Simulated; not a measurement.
# Simulated STM of Ru(0001)-(√3×√3)R30°-C, hcp site, part 3 of 3

What would an STM show on Ru(0001)-(√3×√3)R30°-C, hcp site at several biases?

Plane-wave DFT, PBE-D3(BJ), built-in PAW (the session's first sound run).

So far, work function, upper face (eV): step 2 (relaxing the slab) 5.55; step 3 (images and spectra) 5.56.

### Step 4. The same run with other settings

Level of this step: plane-wave DFT, PBE-D3(BJ), built-in PAW; Tersoff-Hamann images.

A run with a changed input: it repeats the earlier run that gave the images with kpoints.mp_grid.grid from [18, 18, 1] to [4, 4, 1]; its output block differs too.

The input, input.yaml:

```yaml
crystal:
  lattice:
    - [4.6765371804, 0.0, 0.0]
    - [2.3382685902, 4.05, 0.0]
    - [0.0, 0.0, 25.0570087587]
  atoms:
    - { symbol: Ru, position: [0.0, 0.3333333333, 0.3392264449] }
    - { symbol: Ru, position: [0.3333333333, 0.6666666667, 0.3392264449] }
    - { symbol: Ru, position: [0.6666666667, 0.0, 0.3392264449] }
    - { symbol: Ru, position: [-1.7e-09, 0.0, 0.4245678366] }
    - { symbol: Ru, position: [0.333333335, 0.3333333317, 0.4245678366] }
    - { symbol: Ru, position: [0.6666666667, 0.6666666683, 0.4245678366] }
    - { symbol: Ru, position: [0.0, 0.3333333333, 0.5099056337] }
    - { symbol: Ru, position: [0.3333333333, 0.6666666667, 0.5099056337] }
    - { symbol: Ru, position: [0.6666666667, 0.0, 0.5093939565] }
    - { symbol: Ru, position: [0.0076842856, 0.0, 0.5946113017] }
    - { symbol: Ru, position: [0.3256490478, 0.3410176189, 0.5946113017] }
    - { symbol: Ru, position: [0.6666666667, 0.6589823811, 0.5946113017] }
    - { symbol: C, position: [0.6666666667, 1.0, 0.636688984] }
kpoints:
  mp_grid: { grid: [4, 4, 1] }
hamiltonian:
  xc: pbe
  dispersion: d3bj
scf:
  occupations: { method: fermi_dirac, width: 0.05 }
  convergence: { dr2_threshold: 1.0e-09 }
  n_extra_bands: 26
efield:
  axis: 3
  dipole_correction: true
  ramp_position: 0.97
  ramp_width: 0.06
output:
  band_densities: [{ e_range: [-0.4, 0] }, { e_range: [0, 0.4] }]
  write_potential: true
  write_density: true
  volumetric_format: npy
```

Started as:

```
$ dft run input.yaml --threads 4 --pin off --max-ram 6144MiB --backend cpu --events-out ev --progress --plain --runs-dir out
```

Numbers of over 12 decimals in the logs are rounded to 6 here.

What it wrote:

```text
[...]
Crystal: 13 atoms, lattice volume = 474.579 Å³
Basis set: ecut = 420 eV, 9305 PW (Γ)
Bands: 124, of which v1, the nominal top of the filled ones, is band 98 counted from 1 (97 counted from 0)
Symmetry: 6 space group operations
[...]
k-points: 4 of 16 (time reversal used)
[...]
SCF iter   1: F=—  HF=-70794.428321 eV  |F-HF|=—  |Δ(HF+E_count)|=         —  Δρ=1.31e-2  dr2=4.26e0  ethr=1.77e-3  p=-0.024 e·Å  D=-8.99e-3 V/Å  ΔV_dip=0.23 eV  dr2_dipole=1.67e-3  V_vac-E_F(+/−)=4.97/4.74 eV  ⟨swp⟩=8.0  Hψ=2082  notcnv=0  defer=15
[...]
SCF iter  12: F=-70794.294462 eV  HF=-70794.294462 eV  |F-HF|=8.15e-10  |Δ(HF+E_count)|=   7.44e-9  Δρ=2.40e-7  dr2=3.35e-10  ethr=1.00e-12  p=-0.062 e·Å  D=-2.37e-2 V/Å  ΔV_dip=0.59 eV  dr2_dipole=1.08e-11  V_vac-E_F(+/−)=5.56/4.97 eV  ⟨swp⟩=14.5  Hψ=1746  notcnv=0
SCF 1 converged in 12 iterations: F = -70794.294462 eV  dr2 = 3.35e-10
[...]
SCF converged after 12 iterations
Free energy (F): -70794.294462 eV
[...]
Internal energy: -70794.175041 eV  (E = F + TS)
E sigma→0 (E₀):  -70794.234751 eV
Entropy (-TS):   -0.119421 eV (-9.186 meV/atom)
Fermi energy:    4.863950 eV
Dipole field:    D = -0.023694 V/Å  (p = -0.062143 e·Å, saw-weighted, corrected)
Work function:   Φ+ = 5.5626 eV   Φ− = 4.9689 eV
[...]
--- Band table (eV) ---
  k-point 0: bands = [... 94 lower, 4.0686, 4.0686, 4.7126, 4.7126, 5.2436, 5.2436, 5.3461, 5.3461, ... 22 higher]
  k-point 1: bands = [... 94 lower, 4.0681, 4.2090, 4.4552, 4.6497, 4.7620, 4.9766, 5.0846, 5.3372, ... 22 higher]
  k-point 2: bands = [... 94 lower, 4.5941, 4.7553, 4.8454, 5.0218, 5.1653, 5.5010, 5.5806, 5.5931, ... 22 higher]
  k-point 3: bands = [... 94 lower, 4.4198, 4.4361, 4.7421, 4.8771, 4.8817, 5.1142, 5.2366, 5.2580, ... 22 higher]
--- Band densities, each state counted as filled ---
  window                                       electrons  max residual (eV)  cut levels
  e_range: [-0.4, 0]                            4.000000             2.7e-6           0
  e_range: [0, 0.4]                             6.250000             9.4e-6           0
```

Elapsed: 13 s, on 4 threads of Arm Neoverse V1, shared host; peak memory 1.2 GiB.

```
                                      quantity  this run  earlier run  difference
                work function, upper face (eV)     5.563        5.562      9.8e-4
                work function, lower face (eV)     4.969        4.990      -0.021
                 dipole along the normal (e·Å)  -0.06214     -0.05989     -0.0023
                decay constant at -0.4 V (Å⁻¹)     1.344        1.380      -0.036
corrugation at -0.4 V, setpoint from 3.5 Å (Å)    0.2090      0.07091        0.14
                decay constant at +0.4 V (Å⁻¹)     1.346        1.332       0.014
corrugation at +0.4 V, setpoint from 3.5 Å (Å)    0.1805       0.2480      -0.067
```

What moves beyond 0.01 in its unit (for the dipole 0.5 % and 5e-5 e·Å, for corrugations under 0.1 Å a tenth of their size): corrugation at -0.4 V, setpoint from 3.5 Å (+0.138 Å), dipole along the normal (-0.00226 e·Å), corrugation at +0.4 V, setpoint from 3.5 Å (-0.0675 Å), decay constant at -0.4 V (-0.0364 Å⁻¹) and work function, lower face (-0.0206 eV), among others.

The change shows in the results, which are not taken further.

### Step 5. A changed input: crystal.symmetry = {"detect": false}

Another changed input: it repeats the earlier run that gave the images with crystal.symmetry to detect: false; its output block differs too.

input.yaml, as its differences from that of step 4:

```diff
@@ -19,4 +19,5 @@
     - { symbol: C, position: [0.6666666667, 1.0, 0.636688984] }
+  symmetry: { detect: false }
 kpoints:
-  mp_grid: { grid: [4, 4, 1] }
+  mp_grid: { grid: [18, 18, 1] }
 hamiltonian:
```

What it wrote:

```text
[...]
Crystal: 13 atoms, lattice volume = 474.579 Å³
Basis set: ecut = 420 eV, 9305 PW (Γ)
Bands: 124, of which v1, the nominal top of the filled ones, is band 98 counted from 1 (97 counted from 0)
Symmetry: 1 space group operations
k-points: 164 of 324 (time reversal used)
[...]
SCF iter   1: F=—  HF=-70794.363741 eV  |F-HF|=—  |Δ(HF+E_count)|=         —  Δρ=1.14e-2  dr2=3.21e0  ethr=1.77e-3  p=-0.024 e·Å  D=-8.99e-3 V/Å  ΔV_dip=0.23 eV  dr2_dipole=4.78e-2  V_vac-E_F(+/−)=4.94/4.72 eV  ⟨swp⟩=7.7  Hψ=85391  notcnv=0  defer=777
[...]
SCF iter  13: F=-70794.270101 eV  HF=-70794.270101 eV  |F-HF|=8.73e-11  |Δ(HF+E_count)|=  1.75e-10  Δρ=2.39e-8  dr2=4.36e-12  ethr=1.00e-12  p=-0.060 e·Å  D=-2.28e-2 V/Å  ΔV_dip=0.57 eV  dr2_dipole=1.88e-13  V_vac-E_F(+/−)=5.56/4.99 eV  ⟨swp⟩=1.1  Hψ=40386  notcnv=0
SCF 1 converged in 13 iterations: F = -70794.270101 eV  dr2 = 4.36e-12
[...]
WARN: The input density's exchange-correlation potential varies sharply where the density is thin. Do not read a vacuum level from v_tot or v_xc, or from such a field of the output density. On a cell that repeats whose density bears no net charge and no dipole along the vacuum's axis use v_es (v_loc + v_h of the components); under efield.dipole_correction with no amplitude use v_es + v_field, which holds any external [...]
SCF converged after 13 iterations
an eigenvalue changed by more than its tolerance at an iteration that met the thresholds in force, so the SCF went on 2 times: the last check was not made
the last check of whether an eigenvalue changes by more than its tolerance under the output density was not made (no_room)
Free energy (F): -70794.270101 eV
[...]
Internal energy: -70794.159749 eV  (E = F + TS)
E sigma→0 (E₀):  -70794.214925 eV
Entropy (-TS):   -0.110352 eV (-8.489 meV/atom)
Fermi energy:    4.867761 eV
Dipole field:    D = -0.022833 V/Å  (p = -0.059884 e·Å, saw-weighted, corrected)
Work function:   Φ+ = 5.5617 eV   Φ− = 4.9895 eV
[...]
--- Band table (eV; the first three rows and the last of 164) ---
  k-point 0: bands = [... 94 lower, 4.0537, 4.0537, 4.7027, 4.7027, 5.2275, 5.2275, 5.3336, 5.3336, ... 22 higher]
  k-point 1: bands = [... 94 lower, 4.0432, 4.0522, 4.6976, 4.7074, 5.2085, 5.2180, 5.2490, 5.3365, ... 22 higher]
  k-point 2: bands = [... 94 lower, 4.0118, 4.0594, 4.6497, 4.7079, 4.9295, 5.1220, 5.2212, 5.3176, ... 22 higher]
  k-point 163: bands = [... 94 lower, 4.5842, 4.7400, 4.8325, 5.0031, 5.1527, 5.4781, 5.5625, 5.5837, ... 22 higher]
--- Band densities, each state counted as filled ---
  window                                       electrons  max residual (eV)  cut levels
  e_range: [-0.4, 0]                            5.493827             2.1e-6           0
  e_range: [0, 0.4]                             5.160494             8.4e-6           0
```

It took 8.1 min on 4 threads; peak memory 5.7 GiB.

Numbers from this step:

```
dipole along the normal : -0.05988 e·Å
```

Tip height over the top atom over a1 and a2. Constant current at the density 2.521e-06 e/Å^3, sample bias -0.4 V.

Values in Å, 16 rows by 16 columns:
```
3.505 3.517 3.523 3.520 3.511 3.498 3.484 3.473 3.466 3.462 3.458 3.456 3.457 3.462 3.473 3.489
3.496 3.510 3.520 3.523 3.518 3.509 3.497 3.487 3.479 3.473 3.467 3.462 3.459 3.459 3.466 3.479
3.486 3.502 3.515 3.522 3.523 3.518 3.511 3.502 3.495 3.488 3.481 3.474 3.467 3.462 3.463 3.472
3.481 3.495 3.509 3.519 3.524 3.524 3.520 3.515 3.509 3.504 3.498 3.490 3.480 3.472 3.467 3.470
3.481 3.492 3.505 3.516 3.523 3.526 3.525 3.522 3.519 3.516 3.512 3.506 3.497 3.487 3.479 3.476
3.489 3.496 3.505 3.515 3.522 3.525 3.525 3.524 3.523 3.522 3.521 3.518 3.511 3.503 3.494 3.489
3.501 3.503 3.510 3.516 3.521 3.523 3.522 3.521 3.520 3.520 3.522 3.522 3.521 3.516 3.509 3.503
3.513 3.513 3.515 3.519 3.522 3.522 3.519 3.515 3.512 3.512 3.515 3.519 3.522 3.522 3.519 3.515
3.521 3.520 3.521 3.522 3.522 3.521 3.516 3.509 3.503 3.501 3.503 3.509 3.516 3.522 3.523 3.523
3.525 3.524 3.523 3.522 3.521 3.518 3.511 3.503 3.494 3.489 3.489 3.496 3.505 3.515 3.522 3.525
3.526 3.525 3.522 3.519 3.516 3.512 3.506 3.497 3.487 3.479 3.476 3.481 3.492 3.505 3.516 3.523
3.524 3.524 3.520 3.515 3.509 3.504 3.498 3.490 3.480 3.472 3.467 3.470 3.481 3.495 3.509 3.519
3.522 3.523 3.518 3.510 3.502 3.494 3.488 3.481 3.474 3.467 3.462 3.463 3.472 3.486 3.502 3.515
3.520 3.522 3.518 3.509 3.497 3.487 3.479 3.473 3.467 3.462 3.459 3.459 3.466 3.479 3.496 3.510
3.517 3.522 3.520 3.511 3.498 3.484 3.473 3.466 3.462 3.458 3.456 3.456 3.462 3.473 3.489 3.505
3.513 3.521 3.522 3.515 3.503 3.488 3.475 3.466 3.461 3.457 3.455 3.455 3.458 3.468 3.482 3.498
```
Columns: a1 from 0 to 0.938; rows upwards: a2 from 0 to 0.938.

Tip height over the top atom over a1 and a2. Constant current at the density 3.070e-06 e/Å^3, sample bias +0.4 V.

Ten even steps from '0' (3.40 Å) to '9' (3.65 Å):
```
5321113568999876
5321012357899876
4321001246788775
4211000134567665
3210000023455544
2110000012334433
1111000001122222
1111111101111111
0011222221111000
0012334433211000
0002345554432100
0001345676654211
1001246788775432
2101235789987653
3211135689998765
4311124679999876
```
Columns: a1 from 0 to 0.938; rows upwards: a2 from 0 to 0.938.

```
                                      quantity  this run  earlier run  difference
                work function, upper face (eV)     5.562        5.562      3.3e-6
                work function, lower face (eV)     4.990        4.990      1.2e-5
                 dipole along the normal (e·Å)  -0.05988     -0.05989      9.1e-7
                decay constant at -0.4 V (Å⁻¹)     1.380        1.380     -7.2e-6
corrugation at -0.4 V, setpoint from 3.5 Å (Å)   0.07094      0.07091      2.6e-5
                decay constant at +0.4 V (Å⁻¹)     1.332        1.332     -9.7e-6
corrugation at +0.4 V, setpoint from 3.5 Å (Å)    0.2480       0.2480      5.3e-6
```

Nothing in the table moves by 0.01 in its unit (for the dipole 0.5 % and 5e-5 e·Å). The run took 13 SCF cycles against 11.

### Step 6. Summary of results

* work function: 5.56 eV
* filled states, sample bias -0.05 V, setpoint the mean density at 3.5 Å: corrugation 0.37 Å, highest 1.6 Å off the nearest upper atom (Ru)
* filled states, sample bias -0.4 V, setpoint the mean density at 3.5 Å: corrugation 0.071 Å, highest 1.6 Å off the nearest upper atom (Ru)
* filled states, sample bias -1.2 V, setpoint the mean density at 3.5 Å: corrugation 0.095 Å, highest over C
* empty states, sample bias +0.05 V, setpoint the mean density at 3.5 Å: corrugation 0.14 Å, highest 1.6 Å off the nearest upper atom (Ru)
* empty states, sample bias +0.4 V, setpoint the mean density at 3.5 Å: corrugation 0.25 Å, highest over C
* empty states, sample bias +1.2 V, setpoint the mean density at 3.5 Å: corrugation 0.51 Å, highest over C

In words: The bright spots lie over a site between the upper atoms or, by bias and height, over C in the filled states and over a site between the upper atoms or, by bias and height, over C in the empty states, with corrugations from 0.071 to 0.51 Å. Between 3 and 5 Å the density falls as exp(−2κz) with κ from 1.30 to 1.42 Å⁻¹, so the current drops by a factor of 13 to 17 per ångström. Windows of 0.1 eV or less hold few states of the mesh, so their images are sensitive to sampling. The Tersoff-Hamann model takes an s-wave tip and leaves out forces between tip and sample. The in-plane cell was held at the value typed in, not relaxed. Spin-orbit coupling is left out, which matters for the bands of elements this heavy.

[Logs are printed without paths, hosts, clocks, repeated set-up lines and the standing remarks that a program may print on its own settings, such as how far it seeks lower states.]

[Hosts, paths, dates, database ids (printed as entryN), source tags and the programs' standing remarks are cut or masked in the printed files.]
